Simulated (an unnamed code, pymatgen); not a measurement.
**What does ScCd2Si2 look like in a diffractometer?**

Space group I4/mmm (no. 139), a = 4.0653 Å, c = 12.1867 Å.

```csv
site,atom,x,y,z
4d,Cd,1/2,0,1/4
2a,Sc,0,0,0
4e,Si,0,0,0.4059
```

The structure is made up (other elements in a known structure type) and was relaxed with DFT (PBE) in that symmetry; it need not be stable.

Give the powder pattern for Cu Kα1 X-rays, λ = 1.54056 Å, 2θ from 10° to 85° (lines of intensity 1 or more; no thermal factor).

| 2θ (°) | d (Å) | I | hkl |
| --- | --- | --- | --- |
| 14.525 | 6.0934 | 58.3 | 002 |
| 29.290 | 3.0467 | 24.0 | 004 |
| 31.086 | 2.8746 | 12.1 | 110 |
| 31.098 | 2.8735 | 4.9 | 103 |
| 34.469 | 2.5998 | 100.0 | 112 |
| 43.235 | 2.0908 | 30.5 | 114 |
| 43.244 | 2.0904 | 5.9 | 105 |
| 44.538 | 2.0326 | 29.7 | 200 |
| 44.573 | 2.0311 | 7.7 | 006 |
| 47.092 | 1.9282 | 12.5 | 202 |
| 54.201 | 1.6909 | 16.1 | 204 |
| 55.315 | 1.6594 | 1.6 | 213 |
| 55.337 | 1.6588 | 13.5 | 116 |
| 57.542 | 1.6004 | 1.3 | 107 |
| 60.749 | 1.5233 | 3.9 | 008 |
| 63.818 | 1.4573 | 3.5 | 215 |
| 64.813 | 1.4373 | 9.2 | 220 |
| 64.840 | 1.4368 | 9.7 | 206 |
| 66.821 | 1.3989 | 4.2 | 222 |
| 69.817 | 1.3460 | 4.7 | 118 |
| 72.679 | 1.2999 | 6.3 | 224 |
| 73.623 | 1.2856 | 1.9 | 310 |
| 75.522 | 1.2579 | 18.5 | 312 |
| 75.554 | 1.2574 | 1.1 | 217 |
| 78.380 | 1.2190 | 7.2 | 208 |
| 81.134 | 1.1844 | 9.4 | 314 |
| 82.072 | 1.1733 | 5.1 | 226 |

The strongest lines are 112 at 34.47°, 002 at 14.53° and 114 at 43.23°. Calculated with pymatgen: kinematic powder X-ray diffraction, neutral independent atoms without anomalous dispersion, Lorentz-polarisation factor of an unpolarised beam without monochromator.

Intensity goes as |F|² × multiplicity × Lorentz-polarisation factor, with F = Σ f exp(−B s²) × Σ exp 2πi(hx + ky + lz) over the elements, s = sin θ/λ (f in electrons):

| hkl | s (Å⁻¹) | Cd: f·T × phase sum | Sc: f·T × phase sum | Si: f·T × phase sum | abs F | m | LP | I |
| --- | --- | --- | --- | --- | --- | --- | --- | --- |
| 112 | 0.192 | 39.41 × (4.00) | 15.36 × (2.00) | 9.83 × (1.51) | 203.3 | 8 | 20.0 | 100.0 |
| 202 | 0.259 | 35.46 × (-4.00) | 13.44 × (2.00) | 8.71 × (1.51) | 101.8 | 8 | 10.0 | 12.5 |
| 213 | 0.301 | 33.13 × (0.00) | 12.39 × (2.00) | 8.19 × (0.81) | 31.4 | 16 | 6.9 | 1.7 |

For 112, |F| is 89 % of what all atoms in phase would give; for 213 it is 17 %.

Run times and hardware (ScCd2Si2), all on 4 threads of Arm Neoverse V2, shared host:

| program | run | level | atoms | k-mesh | cutoff | wall time |
| --- | --- | --- | --- | --- | --- | --- |
| pymatgen | X-ray powder pattern | – | – | – | – | 1.2 s |
| unnamed code | cell relaxation | PBE | 5 | 9×9×9 | 420 eV | 25 s |

[Logs are printed without paths, hosts, clocks, repeated set-up lines and the standing remarks that a program may print on its own settings, such as how far it seeks lower states.]

[A formula made up here can match a known compound.]
